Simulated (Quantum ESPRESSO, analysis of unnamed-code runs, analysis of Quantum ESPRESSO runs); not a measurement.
# Interstitial Mn in Si: charge-transition level, PBE (Quantum ESPRESSO), part 3 of 4

Subject: interstitial Mn in Si. Wanted: its charge-transition level, in one set-up (PBE, GBRV 1.5 PBE, 32-site cell, PBE lattice, k: the zone centre alone then 2x2x2 shifted, smearing 0.5 eV, dielectric constants 11.7 and 11.7 (handbook)). The model is a cell of 32 host atoms with 1 Mn put in. The level is the Fermi energy at which two charge states have equal formation energy, after a correction for the images of the charge.

Quantum ESPRESSO 7.5; PBE, GBRV 1.5 PBE, 32-site cell, PBE lattice, k: the zone centre alone then 2x2x2 shifted, smearing 0.5 eV, dielectric constants 11.7 and 11.7 (handbook).

So far: The starting structure; Relaxation, charge +1; Single point, charge +1.

## Step 4: Relaxation, charge 0

Level of this step: Quantum ESPRESSO plane-wave DFT, PBE, GBRV 1.5 PBE potentials; relaxation of all atoms of a defect supercell (Quantum ESPRESSO).

File pw.in:

```
&CONTROL
  calculation = 'relax'
  prefix = 'pwscf'
  outdir = './tmp'
  pseudo_dir = './pseudo'
  tprnfor = .true.
  disk_io = 'low'
  nstep = 70
  forc_conv_thr = 0.00078
  etot_conv_thr = 0.0001
/
&SYSTEM
  ibrav = 0
  nat = 33
  ntyp = 2
  ecutwfc = 45
  ecutrho = 360
  nbnd = 77
  occupations = 'smearing'
  smearing = 'gaussian'
  degauss = 0.03674932
  nspin = 2
  starting_magnetization(1) = 0.125
  starting_magnetization(2) = 0.0333
  tot_magnetization = 3
  nosym = .true.
/
&ELECTRONS
  conv_thr = 3d-08
  electron_maxstep = 100
  mixing_beta = 0.3
/
&IONS
  ion_dynamics = 'bfgs'
/
ATOMIC_SPECIES
Si    28.0850 si_pbe_v1.uspp.F.UPF
Mn    54.9380 mn_pbe_v1.5.uspp.F.UPF
CELL_PARAMETERS angstrom
  -5.4682344339    5.4682344339    5.4682344339
   5.4682344339   -5.4682344339    5.4682344339
   5.4682344339    5.4682344339   -5.4682344339
ATOMIC_POSITIONS crystal
Si    -0.0001677022   -0.0001868217    0.5019867951
Si    -0.0009302717    0.2515294552    0.2507877632
[... 2 atom lines left out ...]
Si     0.2484293074   -0.0025603368    0.2487405889
Si     0.2520110201    0.2520691246    0.0022303119
[... 1 atom line left out ...]
Si     0.2501575223    0.7478479294    0.4991977599
[... 2 atom lines left out ...]
Si     0.4986713778    0.5005701244    0.5011355950
[... 5 atom lines left out ...]
Si     0.0007189083   -0.0006459442    0.2482309984
Si    -0.0012453770    0.2474338977   -0.0015310495
[... 2 atom lines left out ...]
Si     0.2500045348    0.0013505670    0.0021378609
[... 1 atom line left out ...]
Si     0.2510351663    0.5025670244    0.5013064318
[... 2 atom lines left out ...]
Si     0.5007265704    0.2524462795    0.5015579830
Si     0.4994331619    0.5002625344    0.2518935395
[... 5 atom lines left out ...]
Mn     0.2507412387    0.2496054626    0.2520056382
K_POINTS gamma
```

Launch:

```
$ OMP_NUM_THREADS=1 mpirun -n 4 pw.x -in pw.in > pw.out
```

The log of the run:

```text
[banner, memory and clock lines left out]
          URL

     gamma-point specific algorithms are used

     bravais-lattice index     =            0
     lattice parameter (alat)  =      17.8981  a.u.
     unit-cell volume          =    4413.6508 (a.u.)^3
     number of atoms/cell      =           33
     number of atomic types    =            2
     number of electrons       =       143.00 (up:  73.00, down:  70.00)
     number of Kohn-Sham states=           77
     kinetic-energy cutoff     =      45.0000  Ry
     charge density cutoff     =     360.0000  Ry
     scf convergence threshold =      3.0E-08
     mixing beta               =       0.3000
     number of iterations used =            8  plain     mixing
     energy convergence thresh.=      1.0E-04
     force convergence thresh. =      7.8E-04
     Exchange-correlation=  SLA  PW   PBX  PBC
                           (   1   4   3   4   0   0   0)
     nstep                     =           70

     celldm(1)=  17.898087  celldm(2)=   0.000000  celldm(3)=   0.000000
     celldm(4)=   0.000000  celldm(5)=   0.000000  celldm(6)=   0.000000

     crystal axes: (cart. coord. in units of alat)
               a(1) = (  -0.577350   0.577350   0.577350 )
               a(2) = (   0.577350  -0.577350   0.577350 )
               a(3) = (   0.577350   0.577350  -0.577350 )

     reciprocal axes: (cart. coord. in units 2 pi/alat)
               b(1) = ( -0.000000  0.866025  0.866025 )
               b(2) = (  0.866025 -0.000000  0.866025 )
               b(3) = (  0.866025  0.866025  0.000000 )

     PseudoPot. # 1 for Si read from file:
     si_pbe_v1.uspp.F.UPF
     Pseudo is Ultrasoft + core correction, Zval =  4.0
     Generated by new atomic code, or converted to UPF format
     Using radial grid of  899 points,  6 beta functions with:
                l(1) =   0
                l(2) =   0
                l(3) =   1
                l(4) =   1
                l(5) =   2
                l(6) =   2
     Q(r) pseudized with  8 coefficients,  rinner =    0.900   0.900   0.900
                                                       0.900   0.900

     PseudoPot. # 2 for Mn read from file:
     mn_pbe_v1.5.uspp.F.UPF
     Pseudo is Ultrasoft + core correction, Zval = 15.0
     Generated by new atomic code, or converted to UPF format
     Using radial grid of  859 points,  6 beta functions with:
                l(1) =   0
                l(2) =   0
                l(3) =   1
                l(4) =   1
                l(5) =   2
                l(6) =   2
     Q(r) pseudized with  8 coefficients,  rinner =    0.950   0.950   0.950
                                                       0.950   0.950

     atomic species   valence    mass     pseudopotential
     Si                4.00    28.08500     Si( 1.00)
     Mn               15.00    54.93800     Mn( 1.00)

     Starting magnetic structure
     atomic species   magnetization
     Si              0.125
     Mn              0.033

     No symmetry found

   Cartesian axes

     site n.     atom                  positions (alat units)
         1        Si     tau(   1) = (   0.2898112   0.2898332  -0.2900269  )
         2        Si     tau(   2) = (   0.2905501  -0.0009653  -0.0001089  )
         3        Si     tau(   3) = (   0.2896681  -0.2877922   0.2870340  )
         4        Si     tau(   4) = (   0.8666299   0.0007425   0.0018821  )
         5        Si     tau(   5) = (  -0.0012985   0.2885194  -0.0016579  )
         6        Si     tau(   6) = (   0.0013212   0.0012541   0.2897431  )
         7        Si     tau(   7) = (   0.5766235   0.2893313  -0.0018709  )
         8        Si     tau(   8) = (   0.5755537   0.0008703   0.2879868  )
         9        Si     tau(   9) = (  -0.2874570   0.2887434   0.2903987  )
        10        Si     tau(  10) = (   0.2871783   0.5761299  -0.0008539  )
        11        Si     tau(  11) = (   0.2904270   0.2882345   0.2875816  )
        12        Si     tau(  12) = (   0.2872933   0.0015840   0.5775512  )
        13        Si     tau(  13) = (  -0.0014222   0.8670873  -0.0011440  )
        14        Si     tau(  14) = (  -0.0018989   0.5780417   0.2892875  )
        15        Si     tau(  15) = (   0.0006662   0.2896920   0.5790769  )
        16        Si     tau(  16) = (   0.0010162   0.0009075   0.8676387  )
[...]
25        Si     tau(  25) = (   0.1423907   0.7221879  -0.1436907  )
        26        Si     tau(  26) = (   0.1462299   0.4329193   0.1452699  )
        27        Si     tau(  27) = (   0.1459096   0.1449520   0.4317438  )
        28        Si     tau(  28) = (   0.1441700  -0.1452998   0.7235600  )
        29        Si     tau(  29) = (  -0.1434870   0.7230728   0.1429894  )
        30        Si     tau(  30) = (  -0.1442779   0.4346151   0.4343866  )
        31        Si     tau(  31) = (  -0.1433253   0.1427004   0.7225561  )
        32        Si     tau(  32) = (   0.4334761   0.4322365   0.4311043  )
        33        Mn     tau(  33) = (   0.1448398   0.1461513   0.1433798  )

     number of k points=     1  Gaussian smearing, width (Ry)=  0.0367
                       cart. coord. in units 2pi/alat
        k(    1) = (   0.0000000   0.0000000   0.0000000), wk =   1.0000000

     Dense  grid:   254638 G-vectors     FFT dimensions: ( 120, 120, 120)

     Smooth grid:    90157 G-vectors     FFT dimensions: (  80,  80,  80)

     Generating pointlists ...
     new r_m :   0.1016 (alat units)  1.8183 (a.u.) for type    1
     new r_m :   0.1029 (alat units)  1.8410 (a.u.) for type    2

     Initial potential from superposition of free atoms

     starting charge     142.4784, renormalised to     143.0000
     Starting wfcs are  141 randomized atomic wfcs

     Self-consistent Calculation

     iteration #  1     ecut=    45.00 Ry     beta= 0.30
     Davidson diagonalization with overlap
     ethr =  1.00E-02,  avg # of iterations =  3.0

     total energy              =    -513.38156925 Ry
     estimated scf accuracy    <      11.02659057 Ry

     total magnetization       =     3.00 Bohr mag/cell
     absolute magnetization    =     3.02 Bohr mag/cell

     iteration #  2     ecut=    45.00 Ry     beta= 0.30
     Davidson diagonalization with overlap
     ethr =  7.71E-03,  avg # of iterations =  6.0

     total energy              =    -517.88249778 Ry
     estimated scf accuracy    <      39.14377789 Ry

     total magnetization       =     3.00 Bohr mag/cell
     absolute magnetization    =     3.00 Bohr mag/cell

     iteration #  3     ecut=    45.00 Ry     beta= 0.30
[...]
Davidson diagonalization with overlap
     ethr =  3.76E-13,  avg # of iterations = 13.0

     Magnetic moment per site  (integrated on atomic sphere of radius R)
     atom   1 (R=0.102)  charge=  1.7653  magn=  0.0028
     atom   2 (R=0.102)  charge=  1.7929  magn=  0.0305
     atom   3 (R=0.102)  charge=  1.7659  magn=  0.0031
     atom   4 (R=0.102)  charge=  1.7655  magn=  0.0027
     atom   5 (R=0.102)  charge=  1.7929  magn=  0.0319
     atom   6 (R=0.102)  charge=  1.7931  magn=  0.0305
     atom   7 (R=0.102)  charge=  1.7656  magn=  0.0035
     atom   8 (R=0.102)  charge=  1.7662  magn=  0.0029
     atom   9 (R=0.102)  charge=  1.7654  magn=  0.0029
     atom  10 (R=0.102)  charge=  1.7658  magn=  0.0026
     atom  11 (R=0.102)  charge=  1.7928  magn=  0.0308
     atom  12 (R=0.102)  charge=  1.7659  magn=  0.0029
     atom  13 (R=0.102)  charge=  1.7657  magn=  0.0035
     atom  14 (R=0.102)  charge=  1.7661  magn=  0.0026
     atom  15 (R=0.102)  charge=  1.7654  magn=  0.0035
     atom  16 (R=0.102)  charge=  1.7664  magn=  0.0027
[...]
atom  26 (R=0.102)  charge=  1.7625  magn=  0.0121
     atom  27 (R=0.102)  charge=  1.7629  magn=  0.0125
     atom  28 (R=0.102)  charge=  1.7650  magn=  0.0073
     atom  29 (R=0.102)  charge=  1.7652  magn=  0.0074
     atom  30 (R=0.102)  charge=  1.7644  magn=  0.0097
     atom  31 (R=0.102)  charge=  1.7656  magn=  0.0075
     atom  32 (R=0.102)  charge=  1.7637  magn=  0.0101
     atom  33 (R=0.103)  charge= 13.0829  magn=  2.2440

     End of self-consistent calculation

 ------ SPIN UP ------------

          k = 0.0000 0.0000 0.0000 ( 11272 PWs)   bands (ev):

   -73.5602 -42.3478 -42.3455 -42.3443  -5.5846  -3.8284  -3.6917  -3.6911
    -3.6891  -3.4897  -3.4875  -3.4863  -3.4840  -3.4829  -3.4227  -3.4220
    -3.4206  -1.5113  -1.5096  -1.5088  -1.4915  -1.4892  -1.4881   0.6547
     0.6560   0.6565   0.7499   0.7504   0.7508   0.7855   0.7861   0.7868
     0.9293   0.9299   0.9306   2.1262   2.4543   2.4569   2.4574   2.5789
     2.5797   2.5886   2.5893   2.5896   2.6356   2.6359   2.6370   3.4170
     3.4184   3.4203   3.5296   3.5300   3.5304   3.8355   3.8363   4.4945
     4.4977   4.4982   5.0015   5.0023   5.0030   5.0688   5.0694   5.0709
     5.0733   5.2839   5.2868   5.2876   6.2456   6.2460   6.3959   6.3983
     6.4072   6.7462   7.1491   7.1500   7.3115

 ------ SPIN DOWN ----------

          k = 0.0000 0.0000 0.0000 ( 11272 PWs)   bands (ev):

   -70.9341 -39.7889 -39.7861 -39.7850  -5.5527  -3.7852  -3.6346  -3.6342
    -3.6324  -3.4706  -3.4696  -3.4681  -3.4615  -3.4606  -3.4161  -3.4153
    -3.4140  -1.4849  -1.4673  -1.4667  -1.4620  -1.4594  -1.4572   0.7318
     0.7321   0.7328   0.7985   0.8089   0.8092   0.8118   0.8144   0.8150
     0.9417   0.9424   0.9431   2.2347   2.5344   2.5346   2.5353   2.5994
     2.5997   2.6007   2.6425   2.6435   2.6788   2.6796   2.6801   3.4469
     3.4483   3.4506   3.5610   3.5622   3.5630   4.4001   4.4010   4.8106
     4.8124   4.8141   5.0517   5.0531   5.0538   5.0726   5.0856   5.0865
     5.0885   5.9399   5.9428   5.9441   6.5769   6.5822   6.6009   6.9152
     7.0271   7.0292   7.6704   7.6719   7.6750

     the spin up/dw Fermi energies are     6.7177    6.6227 ev

!    total energy              =    -517.95845688 Ry
     estimated scf accuracy    <          1.2E-10 Ry
     smearing contrib. (-TS)   =      -0.10630032 Ry
     internal energy E=F+TS    =    -517.85215656 Ry

     The total energy is F=E-TS. E is the sum of the following terms:
     one-electron contribution =    -169.60111814 Ry
     hartree contribution      =     146.69430964 Ry
     xc contribution           =    -164.38043088 Ry
     ewald contribution        =    -330.56491717 Ry

     total magnetization       =     3.00 Bohr mag/cell
     absolute magnetization    =     3.97 Bohr mag/cell

     convergence has been achieved in  12 iterations

     Forces acting on atoms (cartesian axes, Ry/au):

     atom    1 type  1   force =    -0.00017648   -0.00023205    0.00028620
     atom    2 type  1   force =    -0.00006762    0.00016777   -0.00025618
     atom    3 type  1   force =     0.00008095    0.00022984    0.00035581
     atom    4 type  1   force =     0.00056230   -0.00052130   -0.00043492
     atom    5 type  1   force =     0.00052106    0.00014698    0.00042675
     atom    6 type  1   force =    -0.00001664   -0.00000164   -0.00040773
     atom    7 type  1   force =    -0.00014925    0.00008380    0.00019896
     atom    8 type  1   force =     0.00016182    0.00000662    0.00020578
     atom    9 type  1   force =    -0.00031087    0.00004426   -0.00004972
     atom   10 type  1   force =     0.00002389   -0.00012113   -0.00001395
     atom   11 type  1   force =    -0.00025883   -0.00015987    0.00017639
     atom   12 type  1   force =     0.00021422    0.00001371   -0.00004045
     atom   13 type  1   force =    -0.00013356    0.00005358   -0.00038783
     atom   14 type  1   force =     0.00017648   -0.00020445   -0.00017969
     atom   15 type  1   force =    -0.00006162    0.00009509   -0.00016628
     atom   16 type  1   force =    -0.00010057   -0.00042530    0.00036538
[...]
atom   26 type  1   force =    -0.00018222   -0.00036221   -0.00029281
     atom   27 type  1   force =    -0.00005404    0.00006434   -0.00027467
     atom   28 type  1   force =     0.00028866    0.00001134   -0.00033403
     atom   29 type  1   force =    -0.00039278    0.00017663    0.00011835
     atom   30 type  1   force =    -0.00027272   -0.00003330    0.00009120
     atom   31 type  1   force =    -0.00014091    0.00054920   -0.00020983
     atom   32 type  1   force =    -0.00013429    0.00001138    0.00040305
     atom   33 type  2   force =     0.00026005   -0.00010724    0.00037096

     Total force =     0.002482     Total SCF correction =     0.000009
     Energy error            =      1.5E-05 Ry
     Gradient error          =      6.0E-04 Ry/Bohr

     bfgs converged in  11 scf cycles and  10 bfgs steps
     (criteria: energy <  1.0E-04 Ry, force <  7.8E-04 Ry/Bohr)

     End of BFGS Geometry Optimization

     Final energy             =    -517.9584568827 Ry

     File ./tmp/pwscf.bfgs deleted, as requested
Begin final coordinates

ATOMIC_POSITIONS (crystal)
Si              -0.0009707584       -0.0005593195        0.4991100685
Si              -0.0047736186        0.2504551838        0.2501613643
Si              -0.0015423897        0.4984877197       -0.0010338949
Si               0.0022710662        0.7506726958        0.7506865331
Si               0.2500237881       -0.0060178648        0.2501859524
Si               0.2503883189        0.2506670662       -0.0042890933
Si               0.2501522709        0.5009475844        0.7504155590
Si               0.2501564418        0.7496974336        0.5014284608
Si               0.4987620833       -0.0004256796       -0.0007228543
Si               0.5013262012        0.2500870648        0.7496717027
Si               0.5050638060        0.5056419995        0.5058258367
Si               0.5014173218        0.7497527002        0.2500100642
Si               0.7504735204        0.0010495285        0.7504543253
Si               0.7497763231        0.2503267726        0.5013992487
Si               0.7499603221        0.5012731179        0.2504218851
Si               0.7507693887        0.7508664681        0.0021615691
[...]
Si               0.4999821455        0.2500713304        0.4999903586
Si               0.5005843803        0.5005719447        0.2508213483
Si               0.5003119445        0.7505434852        0.0001564088
Si               0.7498499250        0.0002648159        0.5002404935
Si               0.7483616565        0.2501367625        0.2504940498
Si               0.7497663449        0.5002863673        0.0001941327
Si               0.7527349391        0.7518573870        0.7527178936
Mn               0.2501920723        0.2495385845        0.2504982425
End final coordinates
```

The run converged, but on settings that a careful run would not use, so its numbers are not the defect's.

[end of part 3 of 4]

[Logs are printed without paths, hosts, clocks, repeated set-up lines and the standing remarks that a program may print on its own settings, such as how far it seeks lower states.]

[Hosts, paths, dates, database ids (printed as entryN), source tags and the programs' standing remarks are cut or masked in the printed files.]

[For some hosts the program warned that the k-mesh of the response run may be too coarse for force constants and the static dielectric constant; such warnings are not shown here.]
